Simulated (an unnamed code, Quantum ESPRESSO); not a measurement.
## ScSi3 (Pm-3m): what goes wrong in a phonon run

Wanted: the program's answer to mistakes in the inputs for ScSi3 (Pm-3m).

Program: Quantum ESPRESSO 7.5. Level of theory: DFT LDA, scalar-relativistic, plane waves, JTH PAW pseudopotentials. Results are calculated unless marked as measured.

Most raw output is cut from this account.

The structure was built from a prototype and need not be the compound's stable phase.

**1. The starting structure**

It takes space group Pm-3m (No. 221, cubic). The conventional cell has a = 3.897 Å, b = 3.897 Å, c = 3.897 Å, α = 90.00°, β = 90.00°, γ = 90.00°. Nearest to Sc lie 12 Si at 2.76 Å. Si has 4 Sc at 2.76 Å and 8 Si at 2.76 Å nearest. Farther neighbours are not listed.

**2. Ground state**

The response is built on this ground state, so it is converged far tighter than an energy would need. Occupations are smeared.

scf.in reads:

```
&CONTROL
  calculation = 'scf'
  prefix      = 'x'
  outdir      = './tmp'
  pseudo_dir  = './pseudo'
  tprnfor     = .true.
  tstress     = .true.
/
&SYSTEM
  ibrav       = 0
  nat         = 4
  ntyp        = 2
  ecutwfc     = 40.0
  ecutrho     = 200.0
  occupations = 'smearing'
  smearing    = 'mv'
  degauss     = 0.02
/
&ELECTRONS
  conv_thr         = 1.0d-12
  mixing_beta      = 0.7
  electron_maxstep = 100
/
ATOMIC_SPECIES
 Sc     44.9559  Sc.upf
 Si     28.0850  Si.upf
CELL_PARAMETERS angstrom
     3.896765982    0.000000000    0.000000000
     0.000000000    3.896765982    0.000000000
     0.000000000    0.000000000    3.896765982
ATOMIC_POSITIONS crystal
 Sc     0.000000000   0.000000000   0.000000000
 Si     0.000000000   0.500000000   0.500000000
 Si     0.500000000   0.000000000   0.500000000
 Si     0.500000000   0.500000000   0.000000000
K_POINTS automatic
 10 10 10 0 0 0
```

Command:

```console
OMP_NUM_THREADS=1 mpirun -n 4 pw.x -nk 4 -in scf.in > scf.out
```

It took 16 s on 4 MPI ranks of Intel Xeon Platinum 8488C (Sapphire Rapids), shared host; 62 s of CPU time.

Read from the output:

```yaml
volume_per_atom: 14.79 Å³
pressure: 0.016 GPa
gap_on_the_k_mesh: 0 eV
```

The cell stands at 0.016 GPa, close enough for phonons.

**3. Linear response at Γ**

At q = 0 one unit cell holds all displacements; symmetry groups them into irreducible representations that are solved one by one. With smeared occupations no response to a homogeneous field can be asked.

ph.in reads:

```
phonons
&INPUTPH
  prefix       = 'x'
  outdir       = './tmp'
  fildyn       = 'g.dyn'
  tr2_ph       = 1.0d-18
  alpha_mix(1) = 0.4
  nmix_ph      = 8
/
0.000000000000 0.000000000000 0.000000000000
```

Command:

```console
OMP_NUM_THREADS=1 mpirun -n 4 ph.x -nk 4 -in ph.in > ph.out
```

Elapsed: 5.1 min, on 4 MPI ranks.

Numbers from this step:

| Quantity | Value |
| --- | --- |
| largest acoustic frequency at the zone centre before the sum rule | 2.94 cm⁻¹ |
| highest optical zone-centre mode (no LO-TO term) | 334.8 cm⁻¹ |
| lowest optical zone-centre mode | -51.2 cm⁻¹ |

The acoustic modes at Γ come out as far as 2.9 cm⁻¹ from zero, where they should vanish, a small numerical error. The lowest optical mode is imaginary, 51i cm⁻¹, an instability at this level and on this k mesh.

**4. Ground state: a cutoff far too low**

Changes to scf.in since step 2:

```diff
@@ -12,4 +12,4 @@
   ntyp        = 2
-  ecutwfc     = 40.0
-  ecutrho     = 200.0
+  ecutwfc     = 14.0
+  ecutrho     = 70.0
   occupations = 'smearing'
@@ -19,5 +19,5 @@
 &ELECTRONS
-  conv_thr         = 1.0d-12
+  conv_thr         = 1.0d-10
   mixing_beta      = 0.7
-  electron_maxstep = 100
+  electron_maxstep = 60
 /
```

Command:

```console
OMP_NUM_THREADS=1 mpirun -n 4 pw.x -nk 4 -in scf.in > scf.out
```

Elapsed: 4.2 s, on 4 MPI ranks.

The program raised no error, yet the settings are not those of a careful run.

The fault: a cutoff far too low; the pressure is -3.522 GPa against 0.016 GPa in the sound run.

The basis can't describe the potentials; the cutoff belongs at or above the value recommended for the files.

**5. Zone-centre response: a cutoff far too low**

The response is run on the faulty ground state of the step before.

It starts from a fresh copy of the ground state of step 4.

ph.in reads:

```
phonons
&INPUTPH
  prefix       = 'x'
  outdir       = './tmp'
  fildyn       = 'b.dyn'
  tr2_ph       = 1.0d-18
  alpha_mix(1) = 0.4
  nmix_ph      = 8
  niter_ph     = 50
/
0.000000000000 0.000000000000 0.000000000000
```

Command:

```console
OMP_NUM_THREADS=1 mpirun -n 4 ph.x -nk 4 -in ph.in > ph.out
```

Wall time 63 s (4 MPI ranks); 4.2 min of CPU time.

The run ended normally, but on settings that are not sound.

The fault: a cutoff far too low; the modes run from -60 to 338 cm⁻¹, where the sound run has -51 to 335 cm⁻¹.

The basis can't describe the potentials; the cutoff belongs at or above the value recommended for the files.

**6. Zone-centre response: alpha_mix out of range**

It starts from a fresh copy of the ground state of step 2.

Changes to ph.in since step 5:

```diff
@@ -6,5 +6,4 @@
   tr2_ph       = 1.0d-18
-  alpha_mix(1) = 0.4
+  alpha_mix(1) = 1.5
   nmix_ph      = 8
-  niter_ph     = 50
 /
```

Wall time 0.74 s (4 MPI ranks).

The program refused the input: “Error in routine phq_readin (1)”.

The fault: alpha_mix out of range.

The mixing factor has to lie between 0 and 1.

**7. Results**

| Item | Value |
| --- | --- |
| A cutoff far too low (pw.x) | ran to the end; the pressure is -3.522 GPa against 0.016 GPa in the sound run |
| A cutoff far too low (ph.x) | ran to the end; the modes run from -60 to 338 cm⁻¹, where the sound run has -51 to 335 cm⁻¹ |
| Alpha_mix out of range (ph.x) | refused: Error in routine phq_readin (1) |

What this shows: An error message ends the chain for alpha_mix out of range. It runs on without an error for a cutoff far too low; there the results, not the exit status, have to be read.

[Host names and launcher messages were left out of these logs when they were recorded.]

[Logs are printed without paths, hosts, clocks, repeated set-up lines and the standing remarks that a program may print on its own settings, such as how far it seeks lower states.]

[Hosts, paths, dates, database ids (printed as entryN), source tags and the programs' standing remarks are cut or masked in the printed files.]
